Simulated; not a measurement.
# A CaO/NaF heterostructure: alignment and tunnelling, part 4 of 5

Wanted: offsets, T(E) and decay with thickness for CaO/NaF. The lead is CaO rock salt(001) and the layer set into it NaF rock salt(001), on a common net of side 3.323 Å (-2.7 % and +0.0 % against typed lattice constants near PBE's). Layer spacings come from each crystal relaxed along the normal on that net, and the joins take the mean spacing. The first steps treat the bulk crystals alone.

PBE DFT, plane waves, PAW files (the session's first sound run).

So far. Step 9 (T(E) of the stack, stack CaO 8 / NaF 7, barrier …): At the listed wavevectors the lead's channels close after -0.06 eV and open again at +3.63 eV (grid energies). At +3.83 eV, 0.2 eV over the upper of these grid energies, the mean transmission is 2.8e-15, and at -0.26 eV it is 3.4e-8. In the worse lead the potential repeats within 0.8 meV, which the program lets pass.

## 11. Aligning the bands

This step: Band offsets by the line-up of averaged potentials, PBE DFT, plane waves, PAW files.

The middles of both crystals in the thickest stack are taken as bulk-like. The averaged potential there ties each bulk run's band edges to one scale.

Contents of align.yaml:

```yaml
offset:
  left: { bulk: { run: CaO.run }, window: [6.727, 11.639], period: 2.4559 }
  right: { bulk: { run: NaF.run }, window: [24.909, 29.609], period: 2.3502 }
  interface: { run: b7.run, axis: 3 }
```

Started as:

```console
$ dft align-bands align.yaml -- --threads 4 --pin off
```

Numbers of over 12 decimals in the logs are rounded to 6 here.

Log:

```text
valence offset -3.384 eV, conduction offset -0.869 eV (right less left)
  left: levels by pbe on the potential of pbe; from 6.73 to 11.64 Å its average varies by 0.0003 eV and climbs by -0.0000; the bulk's density to 0.00 %
  right: levels by pbe on the potential of pbe; from 24.91 to 29.61 Å its average varies by 0.0001 eV and climbs by -0.0001; the bulk's density to 0.00 %
  line-up +2.0245 eV
```

Elapsed: 0.08 s, on 4 threads of Intel Xeon 6975P-C (Granite Rapids), shared host.

Numbers from this step:

- valence-band offset: -3.384 eV
- conduction-band offset: -0.8686 eV
- line-up of the mean potentials: 2.025 eV
- climb of the potential across the left window: -4.88e-5 eV
- climb of the potential across the right window: -5.86e-5 eV

The valence offset is -3.38 eV. Inside the windows the averaged potential varies by 3.0e-4 eV at most, within the program's limit of 0.03 eV. By hand: the valence edge lies +4.090 eV from the mean potential in the first crystal and -1.319 eV in the second, and the means differ by +2.025 eV across the join, so the offset is (-1.319) − (+4.090) + (+2.025) = -3.384 eV.

## 12. The alignment as a diagram

This step: Band alignment, PBE DFT, plane waves, PAW files.

No new run: the edges on one scale.

The band alignment (eV, zero at the valence edge of the left side):

|  | conduction bottom | valence top |
| --- | --- | --- |
| CaO (PBE) | 3.58 | 0.00 |
| NaF (PBE) | 2.71 | -3.38 |

## 13. Relaxation

This step: PBE DFT, plane waves, PAW files.

The stack is relaxed at a fixed cell, since the spacings at the joins were only estimated. The total length stays as laid. The atoms in the middle of the lead are held.

Contents of input.yaml:

```yaml
crystal:
  lattice:
    - [3.323, 0.0, 0.0]
    - [0.0, 3.323, 0.0]
    - [1.6615, 1.6615, 36.0986054349]
  atoms:
    - { symbol: O, position: [0.0, 0.0, 0.0] }
    - { symbol: Ca, position: [0.5, 0.5, 0.0] }
    - { symbol: O, position: [0.4659834279, 0.4659834279, 0.0680331442] }
    - { symbol: Ca, position: [-0.0340165721, -0.0340165721, 0.0680331442] }
    - { symbol: O, position: [-0.0680331442, -0.0680331442, 0.1360662883] }
    - { symbol: Ca, position: [0.4319668558, 0.4319668558, 0.1360662883] }
    - { symbol: O, position: [0.3979502838, 0.3979502838, 0.2040994325] }
    - { symbol: Ca, position: [-0.1020497162, -0.1020497162, 0.2040994325] }
    - { symbol: O, position: [-0.1360662883, -0.1360662883, 0.2721325766] }
    - { symbol: Ca, position: [0.3639337117, 0.3639337117, 0.2721325766] }
    - { symbol: O, position: [0.3299171396, 0.3299171396, 0.3401657208] }
    - { symbol: Ca, position: [-0.1700828604, -0.1700828604, 0.3401657208] }
    - { symbol: O, position: [-0.2040994325, -0.2040994325, 0.408198865] }
    - { symbol: Ca, position: [0.2959005675, 0.2959005675, 0.408198865] }
    - { symbol: O, position: [0.2618839954, 0.2618839954, 0.4762320091] }
    - { symbol: Ca, position: [-0.2381160046, -0.2381160046, 0.4762320091] }
    - { symbol: F, position: [-0.2714005351, -0.2714005351, 0.5428010703] }
    - { symbol: Na, position: [0.2285994649, 0.2285994649, 0.5428010703] }
    - { symbol: F, position: [0.1960469758, 0.1960469758, 0.6079060484] }
    - { symbol: Na, position: [-0.3039530242, -0.3039530242, 0.6079060484] }
    - { symbol: F, position: [-0.3365055132, -0.3365055132, 0.6730110265] }
    - { symbol: Na, position: [0.1634944868, 0.1634944868, 0.6730110265] }
    - { symbol: F, position: [0.1309419977, 0.1309419977, 0.7381160046] }
    - { symbol: Na, position: [-0.3690580023, -0.3690580023, 0.7381160046] }
    - { symbol: F, position: [-0.4016104913, -0.4016104913, 0.8032209827] }
    - { symbol: Na, position: [0.0983895087, 0.0983895087, 0.8032209827] }
    - { symbol: F, position: [0.0658370196, 0.0658370196, 0.8683259608] }
    - { symbol: Na, position: [-0.4341629804, -0.4341629804, 0.8683259608] }
    - { symbol: F, position: [-0.4667154694, -0.4667154694, 0.9334309389] }
    - { symbol: Na, position: [0.0332845306, 0.0332845306, 0.9334309389] }
kpoints:
  mp_grid: { grid: [8, 8, 1] }
scf:
  occupations: { method: fixed }
  max_iter: 120
hamiltonian:
  xc: pbe
relax:
  f_tol: 0.03
  max_steps: 40
  constraints: [{ sites: [2, 3, 4, 5, 6, 7, 8, 9, 10, 11, 12, 13] }]
output:
  forces: true
```

Started as:

```console
$ dft run input.yaml --threads 4 --pin off --max-ram 10240MiB --backend cpu --events-out ev --progress --plain --runs-dir out
```

Log:

```text
[...]
Crystal: 30 atoms, lattice volume = 398.613 Å³
Basis set: ecut = 420 eV, 7829 PW (Γ), exchange–correlation on 48×48×486 points (8 copies of the dense FFT grid, shifted against one another)
Bands: 150, of which v1, the nominal top of the filled ones, is band 120 counted from 1 (119 counted from 0)
Symmetry: 4 space group operations
k-points: 21 of 64
[...]
SCF iter   1: F=—  HF=-35183.402710 eV  |F-HF|=—  |Δ(HF+E_count)|=         —  Δρ=9.59e-4  dr2=8.09e-2  ethr=1.77e-3  ⟨swp⟩=6.0  Hψ=11411  notcnv=0  defer=566
[...]
SCF iter   6: F=-35183.371671 eV  HF=-35183.371680 eV  |F-HF|=9.53e-6  |Δ(HF+E_count)|=   1.16e-5  Δρ=7.61e-5  dr2=1.79e-5  ethr=9.37e-9  ⟨swp⟩=4.2  Hψ=9126  notcnv=0
SCF 1 converged in 6 iterations: F = -35183.371671 eV  dr2 = 1.79e-5
[...]
relax step   1: F+E_penalty+E_count = -35183.37167051 eV  Δ(F+E_penalty+E_count) = +0.000e0 eV  max|allowed force component| = 1.557e-1 eV/Å  Δτ_max = 0.0000 Å  (6 SCF iters, dr2 threshold 2.25e-5 eV, accepted)
[...]
SCF iter   6: F=-35183.379334 eV  HF=-35183.379334 eV  |F-HF|=2.02e-7  |Δ(HF+E_count)|=   7.05e-7  Δρ=1.19e-5  dr2=3.77e-7  ethr=6.31e-10  ⟨swp⟩=3.7  Hψ=8536  notcnv=0
SCF 2 converged in 6 iterations: F = -35183.379334 eV  dr2 = 3.77e-7
relax step   2: F+E_penalty+E_count = -35183.37933366 eV  Δ(F+E_penalty+E_count) = -7.663e-3 eV  max|allowed force component| = 4.427e-2 eV/Å  Δτ_max = 0.0195 Å  (6 SCF iters, dr2 threshold 1.52e-6 eV, accepted)
SCF iter   1: F=—  HF=-35183.382032 eV  |F-HF|=—  |Δ(HF+E_count)|=         —  Δρ=9.44e-4  dr2=4.37e-3  ethr=1.57e-5  ⟨swp⟩=4.9  Hψ=5317  notcnv=0  defer=588
[...]
SCF iter   7: F=-35183.380663 eV  HF=-35183.380663 eV  |F-HF|=7.90e-9  |Δ(HF+E_count)|=   1.03e-8  Δρ=2.98e-6  dr2=2.24e-8  ethr=4.17e-11  ⟨swp⟩=4.0  Hψ=8536  notcnv=0
SCF 3 converged in 7 iterations: F = -35183.380663 eV  dr2 = 2.24e-8
relax step   3: F+E_penalty+E_count = -35183.38066333 eV  Δ(F+E_penalty+E_count) = -1.330e-3 eV  max|allowed force component| = 8.284e-3 eV/Å  Δτ_max = 0.0099 Å  (7 SCF iters, accepted)
SCF converged after 7 iterations
Free energy (F): -35183.380663 eV
[...]
Internal energy: -35183.380663 eV  (E = F + TS)
E sigma→0 (E₀):  -35183.380663 eV
Fermi energy:    6.147922 eV
[...]
--- Forces (eV/Å), atoms counted from 1 ---
  atom   1  O      0.00000048     0.00000048     0.00808342
  atom   2  Ca     0.00000111     0.00000111    -0.00828447
  atom   3  O      0.00000019     0.00000019    -0.02022887
  atom   4  Ca     0.00000027     0.00000027     0.03595358
  atom   5  O      0.00000066     0.00000066     0.00965945
  atom   6  Ca    -0.00000001    -0.00000001     0.00361539
  atom   7  O      0.00000044     0.00000044    -0.00093153
  atom   8  Ca     0.00000005     0.00000005    -0.00014412
  atom   9  O     -0.00000044    -0.00000044     0.00093153
  atom  10  Ca    -0.00000005    -0.00000005     0.00014412
  atom  11  O     -0.00000066    -0.00000066    -0.00965945
  atom  12  Ca     0.00000001     0.00000001    -0.00361539
  atom  13  O     -0.00000019    -0.00000019     0.02022887
  atom  14  Ca    -0.00000027    -0.00000027    -0.03595358
  atom  15  O     -0.00000048    -0.00000048    -0.00808342
  atom  16  Ca    -0.00000111    -0.00000111     0.00828447
  atom  17  F     -0.00000019    -0.00000019     0.00119089
  atom  18  Na     0.00000040     0.00000040     0.00768586
  atom  19  F      0.00000045     0.00000045     0.00324001
  atom  20  Na    -0.00000028    -0.00000028     0.00290280
  atom  21  F      0.00000013     0.00000013     0.00166399
  atom  22  Na    -0.00000026    -0.00000026    -0.00140268
  atom  23  F      0.00000000    -0.00000000     0.00000000
  atom  24  Na    -0.00000000    -0.00000000    -0.00000000
  atom  25  F     -0.00000013    -0.00000013    -0.00166399
  atom  26  Na     0.00000026     0.00000026     0.00140268
  atom  27  F     -0.00000045    -0.00000045    -0.00324001
  atom  28  Na     0.00000028     0.00000028    -0.00290280
  atom  29  F      0.00000019     0.00000019    -0.00119089
  atom  30  Na    -0.00000040    -0.00000040    -0.00768586
  max |Σ_I F_I| component: 1.73e-18 eV/Å
--- Relaxed structure (3 steps of the walk, 3 accepted, 0 SCFs on fresh bases) ---
  F+E_penalty+E_count = -35183.38066333 eV   max|allowed force component| = 8.284e-3 eV/Å
  atoms:
    - { symbol: O, position: [-0.000406993, -0.000406993, 0.000814133] }
    - { symbol: Ca, position: [0.499660, 0.499660, 0.000680752] }
    - { symbol: O, position: [0.46598342792, 0.46598342792, 0.068033] }
    - { symbol: Ca, position: [-0.034017, -0.034017, 0.068033] }
    - { symbol: O, position: [-0.068033, -0.068033, 0.13606628833] }
    - { symbol: Ca, position: [0.431966855845, 0.431966855845, 0.13606628833] }
    - { symbol: O, position: [0.397950, 0.397950, 0.20409943253] }
    - { symbol: Ca, position: [-0.102050, -0.102050, 0.20409943253] }
    - { symbol: O, position: [-0.136066, -0.136066, 0.27213257663] }
    - { symbol: Ca, position: [0.363933711695, 0.363933711695, 0.27213257663] }
    - { symbol: O, position: [0.329917, 0.329917, 0.340166] }
    - { symbol: Ca, position: [-0.170083, -0.170083, 0.340166] }
    - { symbol: O, position: [-0.204099, -0.204099, 0.40819886498] }
    - { symbol: Ca, position: [0.29590056752, 0.29590056752, 0.40819886498] }
    - { symbol: O, position: [0.262291, 0.262291, 0.475418] }
    - { symbol: Ca, position: [-0.237776, -0.237776, 0.475551] }
    - { symbol: F, position: [-0.271633, -0.271633, 0.543265] }
    - { symbol: Na, position: [0.228637, 0.228637, 0.542724] }
    - { symbol: F, position: [0.195972, 0.195972, 0.608055] }
    - { symbol: Na, position: [-0.304079, -0.304079, 0.608156] }
    - { symbol: F, position: [-0.336556, -0.336556, 0.673111] }
    - { symbol: Na, position: [0.163448, 0.163448, 0.673102] }
    - { symbol: F, position: [0.130942, 0.130942, 0.73811600458] }
    - { symbol: Na, position: [-0.369058, -0.369058, 0.73811600458] }
    - { symbol: F, position: [-0.401560, -0.401560, 0.803121] }
    - { symbol: Na, position: [0.098436, 0.098436, 0.803130] }
    - { symbol: F, position: [0.065912, 0.065912, 0.868177] }
    - { symbol: Na, position: [-0.434037, -0.434037, 0.868076] }
    - { symbol: F, position: [-0.466483, -0.466483, 0.932967] }
    - { symbol: Na, position: [0.033247, 0.033247, 0.933508] }
```

Run time: 36 s. Hardware: 4 threads; peak memory 1.8 GiB.

Step by step:

| step | energy less that of the first step (eV) | largest force component (eV/Å) |
| --- | --- | --- |
| 1 | 0.0000 | 0.1557 |
| 2 | -0.0077 | 0.0443 |
| 3 | -0.0090 | 0.0083 |

The atoms that moved most (Å):

| atom | dx | dy | dz | length |
| --- | --- | --- | --- | --- |
| O1 | 0.000 | 0.000 | 0.029 | 0.029 |
| O15 | 0.000 | 0.000 | -0.029 | 0.029 |
| Ca2 | 0.000 | 0.000 | 0.025 | 0.025 |
| Ca16 | 0.000 | 0.000 | -0.025 | 0.025 |
| F29 | 0.000 | 0.000 | -0.017 | 0.017 |
| F17 | 0.000 | 0.000 | 0.017 | 0.017 |
| Na28 | 0.000 | 0.000 | -0.009 | 0.009 |
| Na20 | 0.000 | 0.000 | 0.009 | 0.009 |

Final coordinates:

```cif
data_structure
_symmetry_space_group_name_H-M 'P 1'
_symmetry_Int_Tables_number 1
_cell_length_a 3.3230
_cell_length_b 3.3230
_cell_length_c 36.1750
_cell_angle_alpha 87.368
_cell_angle_beta 87.368
_cell_angle_gamma 90.000
_cell_volume 398.61
loop_
_atom_site_label
_atom_site_type_symbol
_atom_site_fract_x
_atom_site_fract_y
_atom_site_fract_z
_atom_site_occupancy
O1 O 0.99959 0.99959 0.00081 1
Ca2 Ca 0.49966 0.49966 0.00068 1
O3 O 0.46598 0.46598 0.06803 1
Ca4 Ca 0.96598 0.96598 0.06803 1
O5 O 0.93197 0.93197 0.13607 1
Ca6 Ca 0.43197 0.43197 0.13607 1
O7 O 0.39795 0.39795 0.20410 1
Ca8 Ca 0.89795 0.89795 0.20410 1
O9 O 0.86393 0.86393 0.27213 1
Ca10 Ca 0.36393 0.36393 0.27213 1
O11 O 0.32992 0.32992 0.34017 1
Ca12 Ca 0.82992 0.82992 0.34017 1
O13 O 0.79590 0.79590 0.40820 1
Ca14 Ca 0.29590 0.29590 0.40820 1
O15 O 0.26229 0.26229 0.47542 1
Ca16 Ca 0.76222 0.76222 0.47555 1
F17 F 0.72837 0.72837 0.54327 1
Na18 Na 0.22864 0.22864 0.54272 1
F19 F 0.19597 0.19597 0.60805 1
Na20 Na 0.69592 0.69592 0.60816 1
F21 F 0.66344 0.66344 0.67311 1
Na22 Na 0.16345 0.16345 0.67310 1
F23 F 0.13094 0.13094 0.73812 1
Na24 Na 0.63094 0.63094 0.73812 1
F25 F 0.59844 0.59844 0.80312 1
Na26 Na 0.09844 0.09844 0.80313 1
F27 F 0.06591 0.06591 0.86818 1
Na28 Na 0.56596 0.56596 0.86808 1
F29 F 0.53352 0.53352 0.93297 1
Na30 Na 0.03325 0.03325 0.93351 1
```

This step gave:

| Property | Result |
| --- | --- |
| free energy | -35183.3807 eV |
| Fermi energy | 6.148 eV |

The largest force component on a free atom ends at 0.0083 eV/Å.

## 14. T(E) with relaxed joins, stack CaO 8 / NaF 7, barrier thickness 16.5 Å

This step: PBE DFT, plane waves, PAW files; ballistic transmission by layer matching, the first crystal as both leads.

T(E) again on the relaxed positions.

Contents of input.yaml:

```yaml
crystal:
  lattice:
    - [3.323, 0.0, 0.0]
    - [0.0, 3.323, 0.0]
    - [1.6615, 1.6615, 36.0986054349]
  atoms:
    - { symbol: O, position: [-0.0004069926, -0.0004069926, 0.0008141325] }
    - { symbol: Ca, position: [0.4996596709, 0.4996596709, 0.0006807519] }
    - { symbol: O, position: [0.4659834279, 0.4659834279, 0.0680331442] }
    - { symbol: Ca, position: [-0.0340165721, -0.0340165721, 0.0680331442] }
    - { symbol: O, position: [-0.0680331442, -0.0680331442, 0.1360662883] }
    - { symbol: Ca, position: [0.4319668558, 0.4319668558, 0.1360662883] }
    - { symbol: O, position: [0.3979502837, 0.3979502837, 0.2040994325] }
    - { symbol: Ca, position: [-0.1020497163, -0.1020497163, 0.2040994325] }
    - { symbol: O, position: [-0.1360662883, -0.1360662883, 0.2721325766] }
    - { symbol: Ca, position: [0.3639337117, 0.3639337117, 0.2721325766] }
    - { symbol: O, position: [0.3299171396, 0.3299171396, 0.3401657208] }
    - { symbol: Ca, position: [-0.1700828604, -0.1700828604, 0.3401657208] }
    - { symbol: O, position: [-0.2040994325, -0.2040994325, 0.408198865] }
    - { symbol: Ca, position: [0.2959005675, 0.2959005675, 0.408198865] }
    - { symbol: O, position: [0.262290988, 0.262290988, 0.4754178766] }
    - { symbol: Ca, position: [-0.2377756755, -0.2377756755, 0.4755512572] }
    - { symbol: F, position: [-0.2716332265, -0.2716332265, 0.5432651417] }
    - { symbol: Na, position: [0.2286372848, 0.2286372848, 0.5427242571] }
    - { symbol: F, position: [0.1959719463, 0.1959719463, 0.6080545519] }
    - { symbol: Na, position: [-0.3040786723, -0.3040786723, 0.6081557003] }
    - { symbol: F, position: [-0.3365558522, -0.3365558522, 0.673110713] }
    - { symbol: Na, position: [0.1634483358, 0.1634483358, 0.6731022672] }
    - { symbol: F, position: [0.1309419977, 0.1309419977, 0.7381160046] }
    - { symbol: Na, position: [-0.3690580023, -0.3690580023, 0.7381160046] }
    - { symbol: F, position: [-0.4015601524, -0.4015601524, 0.8031212962] }
    - { symbol: Na, position: [0.0984356597, 0.0984356597, 0.8031297419] }
    - { symbol: F, position: [0.0659120491, 0.0659120491, 0.8681774572] }
    - { symbol: Na, position: [-0.4340373322, -0.4340373322, 0.8680763089] }
    - { symbol: F, position: [-0.466482778, -0.466482778, 0.9329668674] }
    - { symbol: Na, position: [0.0332467106, 0.0332467106, 0.9335077521] }
kpoints:
  mp_grid: { grid: [8, 8, 1] }
scf:
  occupations: { method: fixed }
  max_iter: 120
hamiltonian:
  xc: pbe
output:
  eigenvalues: true
  dos: null
  transmission:
    leads: [[6, 8]]
    kpoints: [[0.0, 0.0], [0.5, 0.5]]
    e_range: [-1.5, 5.6]
    de: 0.09
  write_potential: true
  write_density: true
  volumetric_format: npy
checkpoint:
  write: relaxed.run
  compress: false
  write_wavefunctions: false
```

Log:

```text
Warning: the atoms were moved onto the symmetric positions of the space group found under crystal.symmetry.tolerance 1.0e-5 (fractional; no operation is sought that the atoms, as they stand in a round, miss by more than twice it, and no atom is moved by as much as it), and the run uses the moved positions. Before a round's move an operation carried an atom to 7.73e-6 Å from where it should land, the largest such dist [...]
[...]
Crystal: 30 atoms, lattice volume = 398.613 Å³
Basis set: ecut = 420 eV, 7829 PW (Γ)
Bands: 150, of which v1, the nominal top of the filled ones, is band 120 counted from 1 (119 counted from 0)
Symmetry: 4 space group operations
k-points: 21 of 64
[...]
SCF iter   1: F=—  HF=-35183.407173 eV  |F-HF|=—  |Δ(HF+E_count)|=         —  Δρ=9.11e-4  dr2=6.83e-2  ethr=1.77e-3  ⟨swp⟩=5.2  Hψ=11507  notcnv=0  defer=555
[...]
SCF iter   9: F=-35183.381950 eV  HF=-35183.381950 eV  |F-HF|=3.45e-8  |Δ(HF+E_count)|=   1.73e-8  Δρ=3.55e-6  dr2=4.40e-8  ethr=4.17e-11  ⟨swp⟩=17.4  Hψ=18313  notcnv=0
SCF 1 converged in 9 iterations: F = -35183.381950 eV  dr2 = 4.40e-8
[...]
transmission: 12 of 116 steps passed
transmission: 28 of 116 steps passed
[...]
transmission: 116 of 116 steps passed
SCF converged after 9 iterations
Free energy (F): -35183.381950 eV
[...]
Internal energy: -35183.381950 eV  (E = F + TS)
E sigma→0 (E₀):  -35183.381950 eV
Fermi energy:    6.147714 eV
[...]
--- Band table (eV; the first three rows and the last of 21) ---
  k-point 0: bands = [... 116 lower, 6.1202, 6.1202, 6.1477, 6.1477, 9.1768, 9.6269, 9.9078, 10.0507, ... 26 higher]
  k-point 1: bands = [... 116 lower, 5.8755, 5.8876, 5.9276, 5.9498, 9.5239, 9.9432, 10.3660, 10.4963, ... 26 higher]
  k-point 2: bands = [... 116 lower, 5.4880, 5.5076, 5.5190, 5.6638, 10.4283, 10.7683, 11.2796, 11.4762, ... 26 higher]
  k-point 20: bands = [... 116 lower, 5.6311, 5.6313, 5.7237, 5.7237, 9.8771, 9.8772, 10.2902, 10.2902, ... 26 higher]
--- Transmission ---
  basis      : 97 plane waves across, 58 finite elements along
  points     : 2, as listed
[...]
channels       : 0.000000e0 a spin
[...]
slowest decay  : 0.2876 /Å at (0.0000, 0.0000)
  junction   : crystal 0 to crystal 0, 8.82 to 42.46 Å
    transmission   : 0.000000e0 a spin
[...]
```

Elapsed: 30 s, on 4 threads; peak memory 1.9 GiB.

Numbers from this step:

```
free energy                      : -35183.3820 eV
gap on the k-mesh                : 3.029 eV
potential step in the lower lead : 2.6 meV
```

One spin. The transmission, mean over the listed wavevectors by energy, zero at the highest filled level on the SCF mesh:

| energy (eV) | transmission, mean over the listed wavevectors |
| --- | --- |
| -1.50 | 5.4e-8 |
| -1.23 | 1.3e-7 |
| -1.05 | 1.2e-7 |
| -0.78 | 9.5e-8 |
| -0.51 | 6.4e-8 |
| -0.33 | 3.9e-8 |
| -0.06 | 1.8e-17 |
| 0.03 | 0 |
| 0.21 | 0 |
| 0.48 | 0 |
| 0.66 | 0 |
| 0.93 | 0 |
| 1.20 | 0 |
| 1.38 | 0 |
| 1.65 | 0 |
| 1.92 | 0 |
| 2.10 | 0 |
| 2.37 | 0 |
| 2.64 | 0 |
| 2.82 | 0 |
| 3.09 | 0 |
| 3.36 | 0 |
| 3.54 | 0 |
| 3.81 | 2.5e-15 |
| 4.08 | 5.0e-15 |
| 4.35 | 7.2e-15 |
| 4.53 | 8.4e-15 |
| 4.80 | 1.0e-14 |
| 5.07 | 0.187 |
| 5.25 | 0.265 |
| 5.52 | 0.451 |

At the listed wavevectors the lead's channels close after -0.06 eV and open again at +3.63 eV (grid energies). At +3.83 eV, 0.2 eV over the upper of these grid energies, the mean transmission is 2.7e-15, and at -0.26 eV it is 2.9e-8. In the worse lead the potential repeats within 2.6 meV, which the program lets pass.

## 15. Band offsets on the relaxed joins

This step: Band offsets by the line-up of averaged potentials, PBE DFT, plane waves, PAW files.

The spacings at the joins set the interface dipole, so the alignment is repeated on the relaxed stack.

Contents of align.yaml:

```yaml
offset:
  left: { bulk: { run: CaO.run }, window: [6.727, 11.639], period: 2.4559 }
  right: { bulk: { run: NaF.run }, window: [24.909, 29.609], period: 2.3502 }
  interface: { run: relaxed.run, axis: 3 }
```

Started as:

```console
$ dft align-bands align.yaml -- --threads 4 --pin off
```

Log:

```text
valence offset -3.249 eV, conduction offset -0.734 eV (right less left)
[...]
line-up +2.1590 eV
```

The job ended after 0.08 s (4 threads).

Numbers from this step:

* valence-band offset: -3.249 eV
* conduction-band offset: -0.7342 eV
* line-up of the mean potentials: 2.159 eV
* climb of the potential across the left window: -6.10e-4 eV
* climb of the potential across the right window: -0.001541 eV

The valence offset is -3.25 eV. Inside the windows the averaged potential varies by 0.019 eV at most, within the program's limit of 0.03 eV. By hand: the valence edge lies +4.090 eV from the mean potential in the first crystal and -1.319 eV in the second, and the means differ by +2.159 eV across the join, so the offset is (-1.319) − (+4.090) + (+2.159) = -3.249 eV.

[end of part 4 of 5]

[Logs are printed without paths, hosts, clocks, repeated set-up lines and the standing remarks that a program may print on its own settings, such as how far it seeks lower states.]

[Hosts, paths, dates, database ids (printed as entryN), source tags and the programs' standing remarks are cut or masked in the printed files.]
